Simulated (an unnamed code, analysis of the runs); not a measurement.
# Scatterers in a linear Zr chain

Which defect blocks the current most, and in which spin?

Main program and level: unnamed code; DFT PBE, plane waves, PAW; relaxation of a chain's period, in the first sound run; inputs show where later runs differ.

Report form: the programs' logs are mostly left out.

In doubt: warnings of the run leave room for a lower electronic state (step 6), so energies may not be the lowest and differences between runs may mislead.

### Step 1. The structure

The cell holds 1 atom: 1 Zr. Cell: a = 7.500 Å, b = 7.500 Å, c = 3.255 Å, α = 90.0°, β = 90.0°, γ = 90.0°. Vacuum lies along a and b. The structure's axis is c.

As a file:

```cif
data_structure
_symmetry_space_group_name_H-M 'P 1'
_symmetry_Int_Tables_number 1
_cell_length_a 7.5000
_cell_length_b 7.5000
_cell_length_c 3.2550
_cell_angle_alpha 90.000
_cell_angle_beta 90.000
_cell_angle_gamma 90.000
_cell_volume 183.09
loop_
_atom_site_label
_atom_site_type_symbol
_atom_site_fract_x
_atom_site_fract_y
_atom_site_fract_z
_atom_site_occupancy
Zr1 Zr 0.50000 0.50000 0.00000 1
```

### Step 2. Relaxing the period

Band widths follow the bond lengths, so the chain is relaxed first. The atoms and the third cell vector are free; the box across stays fixed as vacuum. Moments are seeded so that a magnetic state can form if it lies lower. A Fermi-Dirac smearing is set since the result may be a metal. The pressure printed is a third of the stress's trace over the whole box, vacuum included; only the stress along the axis is relaxed.

The input, input.yaml:

```yaml
crystal:
  lattice:
    - [7.5, 0.0, 0.0]
    - [0.0, 7.5, 0.0]
    - [0.0, 0.0, 3.255]
  atoms:
    - { symbol: Zr, position: [0.5, 0.5, 0.0], spin: 1.0 }
magnetization:
  spin_polarized: true
kpoints:
  mp_grid: { grid: [1, 1, 25] }
scf:
  occupations: { method: fermi_dirac, width: 0.05 }
hamiltonian:
  xc: pbe
relax:
  cell: { fix: [a, b, alpha, beta, gamma] }
  max_steps: 60
```

Started as:

```console
$ dft run input.yaml --threads 4 --pin off --max-ram 8192MiB --backend cpu --events-out ev --progress --plain --runs-dir out
```

Run time: 17 s. Hardware: 4 threads of AMD EPYC 7R13 (Zen 3), shared host; peak memory 0.49 GiB.

The steps of the relaxation:

| step | energy less that of the first step (eV) | largest force component (eV/Å) | pressure (GPa) | volume (Å³) |
| --- | --- | --- | --- | --- |
| 1 | 0.0000 | 0.0000 | -1.19 | 183.09 |
| 2 | -0.1426 | 0.0000 | -0.97 | 174.40 |
| 3 | -0.3580 | 0.0000 | -1.81 | 165.47 |
| 4 | -0.5854 | 0.0000 | -1.50 | 156.54 |
| 5 | -0.7345 | 0.0000 | -0.85 | 147.62 |
| 6 | -0.7512 | 0.0000 | 0.00 | 140.33 |
| 7 | -0.7588 | 0.0000 | -0.32 | 142.79 |
| 8* | -0.7586 | 0.0000 | -0.32 | 142.79 |

Relaxation steps marked * repeat the geometry before them on a plane-wave basis chosen anew for their cell, so energy and pressure can jump there.

```csv
cell as run,before,after,change
c (Å),3.255,2.539,-22.0 %
```

The relaxed structure:

```
Zr
1.0
     7.50000    0.00000    0.00000
     0.00000    7.50000    0.00000
     0.00000    0.00000    2.53853
Zr
1
Direct
  0.50000 0.50000 0.00000
```

Numbers from this step:

* energy at zero smearing: -4180.1744 eV
* total moment: 0.5451 μB
* absolute moment: 0.5452 μB
* cell length along the wire: 2.539 Å

Site moment by atom:

| atom | site moment (μB) |
| --- | --- |
| Zr1 | 0.236 |

The cell's length comes to 2.539 Å with an absolute moment of 0.55 μB a cell. That is -22 % against the start, more than a small adjustment.

The cell shrank by 22.0 % in its periodic edges.

### Step 3. The perfect wire

This step: DFT PBE, plane waves, PAW; channels and complex bands of a perfect chain (unnamed code).

At the relaxed period the Bloch states of the perfect chain are found at each energy: those that move forward count the open channels, and those that decay describe how a disturbance dies away inside the wire itself. An energy step of 0.035 eV is under the 0.039 eV that the program asks for its thermal average at 300 K.

input.yaml, the sections that differ from step 2:

```yaml
crystal:
  lattice:
    - [7.5, 0.0, 0.0]
    - [0.0, 7.5, 0.0]
    - [0.0, 0.0, 2.5385322161]
  atoms:
    - { symbol: Zr, position: [0.5, 0.5, 0.0], spin: 0.55 }
kpoints:
  mp_grid: { grid: [1, 1, 32] }
output:
  transmission:
    e_range: [-2, 2]
    de: 0.035
    kmesh: [1, 1]
    reduced_basis: true
    leads: [[0, 0]]
# magnetization, scf, hamiltonian: as in step 2
# relax: removed
```

It took 34 s on 4 threads; peak memory 0.65 GiB.

This step gave:

| Item | Value |
| --- | --- |
| energy at zero smearing | -4180.1738 eV |
| total moment | 0.5052 μB |
| absolute moment | 0.5054 μB |
| channels at the energy nearest the Fermi level, spin up | 6 |
| channels at the energy nearest the Fermi level, spin down | 4 |
| conductance of the lead as this run defines it | 4.970 G₀ |
| band gap | 0 eV |

Open channels of the lead against energy, zero at the Fermi level:

```
energy (eV)  spin up  spin down
      -2.00        1          1
      -1.90        1          1
      -1.79        1          1
      -1.69        3          1
      -1.58        3          1
      -1.48        3          3
      -1.37        3          3
      -1.23        4          3
      -1.12        4          3
      -1.02        4          4
      -0.92        4          4
      -0.81        4          4
      -0.70        4          4
      -0.60        4          4
      -0.49        4          4
      -0.39        4          4
      -0.28        4          4
      -0.18        5          4
      -0.07        5          4
      -0.01        6          4
       0.07        6          4
       0.17        6          5
       0.28        6          6
       0.38        6          6
       0.48        6          6
       0.59        6          6
       0.69        6          6
       0.80        6          6
       0.91        6          6
       1.01        6          6
       1.11        6          6
       1.22        6          6
       1.36        6          6
       1.47        6          6
       1.57        4          6
       1.68        4          6
       1.78        4          4
       1.89        3          4
       1.99        3          4
```

Spin up; the slowest values at each energy, most degenerate partners merged, listed up to 1.5 1/Å. Im kz of the slowest decaying states against energy, zero at the Fermi level:

| energy (eV) | decay 1 (Å⁻¹) | decay 2 (Å⁻¹) | decay 3 (Å⁻¹) | decay 4 (Å⁻¹) |
| --- | --- | --- | --- | --- |
| -2.0000 | 0.215 | 0.382 | 0.773 | 0.828 |
| -1.7550 | 0.0479 | 0.295 | 0.719 | 0.777 |
| -1.5100 | 0.182 | 0.660 | 0.722 | 1.04 |
| -1.2650 | 0.594 | 0.662 | 1.00 | 1.13 |
| -0.9850 | 0.506 | 0.583 | 0.965 | 1.10 |
| -0.7400 | 0.411 | 0.503 | 0.929 | 1.07 |
| -0.4950 | 0.282 | 0.404 | 0.890 | 1.03 |
| -0.2500 | 0.265 | 0.850 | 1.00 | 1.17 |
| -0.0050 | 0.807 | 0.968 | 1.14 | 1.28 |
| 0.2400 | 0.760 | 0.933 | 1.10 | 1.26 |
| 0.4850 | 0.709 | 0.897 | 1.07 | 1.23 |
| 0.7650 | 0.643 | 0.854 | 1.03 | 1.20 |
| 1.0100 | 0.574 | 0.814 | 1.000 | 1.17 |
| 1.2550 | 0.483 | 0.773 | 0.964 | 1.15 |
| 1.5000 | 0.232 | 0.728 | 0.926 | 1.12 |
| 1.7450 | 0.307 | 0.681 | 0.887 | 1.09 |

Spin down; the slowest values at each energy, most degenerate partners merged, listed up to 1.5 1/Å. The Im kz of the slowest decaying states by energy, zero at the Fermi level:

| energy (eV) | decay 1 (Å⁻¹) | decay 2 (Å⁻¹) | decay 3 (Å⁻¹) | decay 4 (Å⁻¹) |
| --- | --- | --- | --- | --- |
| -2.0000 | 0.279 | 0.474 | 0.855 | 0.876 |
| -1.7550 | 0.187 | 0.403 | 0.808 | 0.830 |
| -1.5100 | 0.320 | 0.758 | 0.780 | 1.07 |
| -1.2650 | 0.216 | 0.704 | 0.726 | 1.03 |
| -0.9850 | 0.635 | 0.657 | 0.996 | 1.11 |
| -0.7400 | 0.567 | 0.589 | 0.961 | 1.08 |
| -0.4950 | 0.487 | 0.510 | 0.925 | 1.05 |
| -0.2500 | 0.388 | 0.414 | 0.886 | 1.02 |
| -0.0050 | 0.250 | 0.284 | 0.846 | 0.987 |
| 0.2400 | 0.803 | 0.953 | 1.13 | 1.27 |
| 0.4850 | 0.756 | 0.917 | 1.10 | 1.25 |
| 0.7650 | 0.698 | 0.875 | 1.06 | 1.22 |
| 1.0100 | 0.639 | 0.837 | 1.03 | 1.19 |
| 1.2550 | 0.570 | 0.796 | 0.993 | 1.16 |
| 1.5000 | 0.480 | 0.753 | 0.956 | 1.14 |
| 1.7450 | 0.235 | 0.708 | 0.918 | 1.11 |

By hand: the program gives 6.8455 × 10^14 S/m² over the cell's cross-section of 56.25 Å² = 5.625 × 10^-19 m², so one cell conducts 3.851 × 10^-4 S. Divided by G0 = 2e²/h = 7.748 × 10^-5 S this is 4.97 G0, a resistance of 2.60 kΩ.

At the computed energy nearest the Fermi level there are 6 spin-up and 4 spin-down channels, and the thermal average gives 4.97 G₀.

### Step 4. Transmission between the leads, 12 atoms, defect abrupt collinear domain wall

This step: DFT PBE, plane waves, PAW; transmission of a junction in a chain (unnamed code).

System of this step: linear Zr chain, abrupt collinear domain wall. The cell holds 12 atoms: 12 Zr. Cell: a = 7.500 Å, b = 7.500 Å, c = 30.462 Å, α = 90.0°, β = 90.0°, γ = 90.0°. Vacuum lies along a and b. The structure's axis is c.

The cell is now read as a scatterer between two semi-infinite leads, named by two sites one period apart. The scattering states in its self-consistent potential are matched to the leads' states at each energy. One point across is taken, as for a wire in vacuum.

The input, input.yaml:

```yaml
crystal:
  lattice:
    - [7.5, 0.0, 0.0]
    - [0.0, 7.5, 0.0]
    - [0.0, 0.0, 30.4623865926]
  atoms:
    - { symbol: Zr, position: [0.5, 0.5, 0.0], spin: 0.55 }
    - { symbol: Zr, position: [0.5, 0.5, 0.083333333], spin: 0.55 }
    - { symbol: Zr, position: [0.5, 0.5, 0.166666667], spin: 0.55 }
    - { symbol: Zr, position: [0.5, 0.5, 0.25], spin: 0.55 }
    - { symbol: Zr, position: [0.5, 0.5, 0.333333333], spin: 0.55 }
    - { symbol: Zr, position: [0.5, 0.5, 0.416666667], spin: 0.55 }
    - { symbol: Zr, position: [0.5, 0.5, 0.5], spin: -0.55 }
    - { symbol: Zr, position: [0.5, 0.5, 0.583333333], spin: -0.55 }
    - { symbol: Zr, position: [0.5, 0.5, 0.666666667], spin: -0.55 }
    - { symbol: Zr, position: [0.5, 0.5, 0.75], spin: -0.55 }
    - { symbol: Zr, position: [0.5, 0.5, 0.833333333], spin: -0.55 }
    - { symbol: Zr, position: [0.5, 0.5, 0.916666667], spin: -0.55 }
magnetization:
  spin_polarized: true
kpoints:
  mp_grid: { grid: [1, 1, 4] }
scf:
  occupations: { method: fermi_dirac, width: 0.05 }
hamiltonian:
  xc: pbe
output:
  transmission:
    e_range: [-2, 2]
    de: 0.035
    kmesh: [1, 1]
    reduced_basis: true
    leads: [[2, 3], [8, 9]]
  write_potential: true
  write_density: true
  volumetric_format: npy
```

It took 3 min on 4 threads; peak memory 3.2 GiB.

Numbers from this step:

```
energy at zero smearing                                       : -50162.0521 eV
absolute moment                                               : 5.273 μB
transmission at the energy nearest the Fermi level, spin up   : 3.999
transmission at the energy nearest the Fermi level, spin down : 3.999
step of the lead's Hamiltonian                                : 21 meV
conductance of the junction                                   : 4.001 G₀
```

Transmission against energy, zero at the Fermi level:

```
energy (eV)  spin up  spin down
      -2.00    0.990      0.990
      -1.90    0.993      0.993
      -1.79    0.995      0.995
      -1.69    0.996      0.996
      -1.58    0.997      0.997
      -1.48     2.83       2.83
      -1.37     2.94       2.94
      -1.23     2.98       2.98
      -1.12     2.99       2.99
      -1.02     3.75       3.75
      -0.92     3.94       3.94
      -0.81     3.97       3.97
      -0.70     3.99       3.99
      -0.60     3.99       3.99
      -0.49     4.00       4.00
      -0.39     4.00       4.00
      -0.28     4.00       4.00
      -0.18     4.00       4.00
      -0.07     4.00       4.00
      -0.01     4.00       4.00
       0.07     4.00       4.00
       0.17     4.47       4.47
       0.28     5.79       5.79
       0.38     5.92       5.91
       0.48     5.96       5.96
       0.59     5.98       5.98
       0.69     5.99       5.99
       0.80     5.99       5.99
       0.91     6.00       6.00
       1.01     6.00       6.00
       1.11     6.00       6.00
       1.22     5.99       5.99
       1.36     5.97       5.97
       1.47     3.98       3.98
       1.57     3.96       3.96
       1.68     3.93       3.93
       1.78     3.82       3.82
       1.89     2.98       2.98
       1.99     2.76       2.76
```

Table of open channels of the lead by energy, zero at the Fermi level:

| energy (eV) | spin up | spin down |
| --- | --- | --- |
| -2.000 | 1 | 1 |
| -1.790 | 1 | 1 |
| -1.615 | 3 | 1 |
| -1.405 | 3 | 3 |
| -1.195 | 4 | 3 |
| -0.985 | 4 | 4 |
| -0.810 | 4 | 4 |
| -0.600 | 4 | 4 |
| -0.390 | 4 | 4 |
| -0.215 | 5 | 4 |
| -0.005 | 6 | 4 |
| 0.205 | 6 | 6 |
| 0.415 | 6 | 6 |
| 0.590 | 6 | 6 |
| 0.800 | 6 | 6 |
| 1.010 | 6 | 6 |
| 1.185 | 6 | 6 |
| 1.395 | 6 | 6 |
| 1.605 | 4 | 6 |
| 1.815 | 4 | 4 |

Site moment by atom:

| atom | site moment (μB) |
| --- | --- |
| Zr1 | 0.110 |
| Zr2 | 0.220 |
| Zr3 | 0.214 |
| Zr4 | 0.214 |
| Zr5 | 0.220 |
| Zr6 | 0.110 |
| Zr7 | -0.110 |
| Zr8 | -0.220 |
| Zr9 | -0.214 |
| Zr10 | -0.214 |
| Zr11 | -0.220 |
| Zr12 | -0.110 |

By hand: the program gives 5.5113 × 10^14 S/m² over the cell's cross-section of 56.25 Å² = 5.625 × 10^-19 m², so one cell conducts 3.100 × 10^-4 S. Divided by G0 = 2e²/h = 7.748 × 10^-5 S this is 4.00 G0, a resistance of 3.23 kΩ.

The conductance is 4.00 G₀, with 6 spin-up and 4 spin-down channels open in the lead. The lead's Hamiltonian steps by 21.0 meV, which the program lets pass, though it counts in the error estimate.

### Step 5. Landauer integrals, 12 atoms

This step: Landauer integrals over the computed T(E), interpolated linearly between its energies (analysis of the runs above).

Conductance and thermopower are moments of T(E) over the thermal window; sliding the window along E stands for a gate that leaves T(E) rigid.

This step gave:

* conductance at 300 K, interpolated from T(E): 4.001 G₀
* thermopower at 300 K: -0.3244 μV/K
* Lorenz number over L0: 1.007
* spin polarisation of the transmission: 0 %

T(E) held rigid; rough near sharp steps of T(E). The conductance at 300 K by shift of the leads' level:

```csv
shift of the leads' level (eV),conductance at 300 K (G₀)
-1.65,1.05
-1.55,1.92
-1.45,2.81
-1.40,2.91
-1.30,2.96
-1.20,2.98
-1.10,3.06
-1.05,3.30
-0.95,3.87
-0.85,3.96
-0.75,3.98
-0.65,3.99
-0.60,3.99
-0.50,4.00
-0.40,4.00
-0.30,4.00
-0.20,4.00
-0.15,4.00
-0.05,4.00
0.05,4.01
0.15,4.40
0.20,5.02
0.30,5.79
0.40,5.92
0.50,5.96
0.60,5.98
0.65,5.98
0.75,5.99
0.85,6.00
0.95,6.00
1.05,6.00
1.10,6.00
1.20,5.99
1.30,5.97
1.40,5.65
1.45,4.89
1.55,4.00
1.65,3.93
```

T(E) held rigid; rough near sharp steps of T(E). Table of thermopower at 300 K by shift of the leads' level:

shift of the leads' level (eV), thermopower at 300 K (μV/K) and a bar from the least value:
```
    -1.65      -17.7 #############
    -1.55      -50.9 
    -1.45       -9.2 #################
    -1.40       -3.4 ###################
    -1.30       -0.7 ####################
    -1.20       -0.6 ####################
    -1.10       -6.7 ##################
    -1.05      -14.3 ###############
    -0.95       -4.7 ###################
    -0.85       -0.8 ####################
    -0.75       -0.2 #####################
    -0.65       -0.1 #####################
    -0.60       -0.1 #####################
    -0.50        0.0 #####################
    -0.40        0.0 #####################
    -0.30        0.0 #####################
    -0.20        0.0 #####################
    -0.15        0.0 #####################
    -0.05       -0.1 #####################
     0.05       -1.6 ####################
     0.15      -15.6 ##############
     0.20      -17.1 ##############
     0.30       -4.1 ###################
     0.40       -0.8 ####################
     0.50       -0.3 ####################
     0.60       -0.2 #####################
     0.65       -0.1 #####################
     0.75       -0.1 #####################
     0.85        0.0 #####################
     0.95        0.0 #####################
     1.05        0.0 #####################
     1.10        0.0 #####################
     1.20        0.1 #####################
     1.30        1.0 #####################
     1.40       12.8 ##########################
     1.45       23.2 ##############################
     1.55        4.3 ######################
     1.65        1.1 #####################
```

The two levels move by half the bias each and T(E) is held rigid. The current from the zero-bias T(E) by bias:

| bias (V) | current from the zero-bias T(E) (μA) |
| --- | --- |
| 0.000 | 0 |
| 0.100 | 31.0 |
| 0.200 | 62.2 |
| 0.300 | 94.0 |
| 0.400 | 128 |
| 0.500 | 164 |
| 0.600 | 201 |
| 0.700 | 239 |
| 0.800 | 278 |
| 0.900 | 316 |
| 1.000 | 355 |
| 1.100 | 393 |
| 1.200 | 432 |
| 1.300 | 471 |
| 1.400 | 509 |
| 1.500 | 548 |
| 1.600 | 586 |
| 1.700 | 625 |
| 1.800 | 664 |
| 1.900 | 702 |
| 2.000 | 740 |

By hand, Mott's formula: S = −(π²k²T/3e) d ln T/dE, and π²k²T/3e = 7.33 μV/K × eV at 300 K. The computed T is 8.00 at -0.075 eV and 8.00 at +0.065 eV (both spins added), so d ln T/dE ≈ 5.4e-4 per eV and S ≈ -0.00393 μV/K, against -0.324 from the integrals.

The thermopower is -0.324 μV/K. The Lorenz ratio is 1.01, where the Wiedemann-Franz law gives 1. Moving the level by up to 0.1 eV either way gives -6.6 to -0.014 μV/K.

### Step 6. Relaxation of the scattering region, 12 atoms

This step: DFT PBE, plane waves, PAW; relaxation of a junction in a chain, ends held (unnamed code).

System of this step: linear Zr chain, one Zr replaced by S. The cell holds 12 atoms: 11 Zr and 1 S. Its edges and angles: a = 7.500 Å, b = 7.500 Å, c = 29.202 Å, α = 90.0°, β = 90.0°, γ = 90.0°. Regions: held atoms, 7 atoms (7 Zr); free atoms, 5 atoms (4 Zr and 1 S). Vacuum lies along a and b. The structure's axis is c.

5 atoms at the defect are free to relax, while 7 stay where the perfect chain has them, so that the ends still repeat as a lead.

The input, input.yaml:

```yaml
crystal:
  lattice:
    - [7.5, 0.0, 0.0]
    - [0.0, 7.5, 0.0]
    - [0.0, 0.0, 29.2023865926]
  atoms:
    - { symbol: Zr, position: [0.5, 0.5, 0.0], spin: 0.55 }
    - { symbol: Zr, position: [0.5, 0.5, 0.08692893], spin: 0.55 }
    - { symbol: Zr, position: [0.5, 0.5, 0.17385786], spin: 0.55 }
    - { symbol: Zr, position: [0.5, 0.5, 0.26078679], spin: 0.55 }
    - { symbol: Zr, position: [0.5, 0.5, 0.347715719], spin: 0.55 }
    - { symbol: Zr, position: [0.5, 0.5, 0.434644649], spin: 0.55 }
    - { symbol: S, position: [0.5, 0.5, 0.5] }
    - { symbol: Zr, position: [0.5, 0.5, 0.565355351], spin: 0.55 }
    - { symbol: Zr, position: [0.5, 0.5, 0.652284281], spin: 0.55 }
    - { symbol: Zr, position: [0.5, 0.5, 0.73921321], spin: 0.55 }
    - { symbol: Zr, position: [0.5, 0.5, 0.82614214], spin: 0.55 }
    - { symbol: Zr, position: [0.5, 0.5, 0.91307107], spin: 0.55 }
magnetization:
  spin_polarized: true
kpoints:
  mp_grid: { grid: [1, 1, 3] }
scf:
  occupations: { method: fermi_dirac, width: 0.05 }
hamiltonian:
  xc: pbe
relax:
  constraints: [{ sites: [0, 1, 2, 3, 9, 10, 11] }]
  f_tol: 0.03
  max_steps: 40
```

Elapsed: 2.3 min, on 4 threads; peak memory 3 GiB.

Relaxation path:

```
step  energy less that of the first step (eV)  largest force component (eV/Å)
   1                                   0.0000                         14.1963
   2                                  -3.7161                          5.5269
   3                                  -4.0795                          4.0438
   4                                  -4.6287                          0.4246
   5                                  -4.6345                          0.1206
   6                                  -4.6351                          0.0022
   7                                  -4.6351                          0.0024
```

Forces are held to the 16 operations that the run works with; a distortion that breaks them can't arise in this run.

The atoms that moved most (Å):

| atom | dx | dy | dz | length |
| --- | --- | --- | --- | --- |
| Zr6 | 0.000 | 0.000 | -0.383 | 0.383 |
| Zr8 | 0.000 | 0.000 | 0.383 | 0.383 |
| Zr9 | 0.000 | 0.000 | 0.085 | 0.085 |
| Zr5 | 0.000 | 0.000 | -0.085 | 0.085 |

Numbers from this step:

```yaml
energy_at_zero_smearing: -46885.6027 eV
total_moment: 5.448 μB
absolute_moment: 5.532 μB
```

Site moment by atom:

| atom | site moment (μB) |
| --- | --- |
| Zr1 | 0.192 |
| Zr2 | 0.163 |
| Zr3 | 0.117 |
| Zr4 | 0.294 |
| Zr5 | 0.192 |
| Zr6 | 0.173 |
| S7 | -0.004 |
| Zr8 | 0.173 |
| Zr9 | 0.192 |
| Zr10 | 0.294 |
| Zr11 | 0.117 |
| Zr12 | 0.163 |

The largest force component on a free atom ends at 0.002 eV/Å, under the limit of 0.03. S ends nearest to Zr at 2.29 Å and Zr at 2.29 Å.

[end of part 1 of 2]

[Logs are printed without paths, hosts, clocks, repeated set-up lines and the standing remarks that a program may print on its own settings, such as how far it seeks lower states.]

[Hosts, paths, dates, database ids (printed as entryN), source tags and the programs' standing remarks are cut or masked in the printed files.]
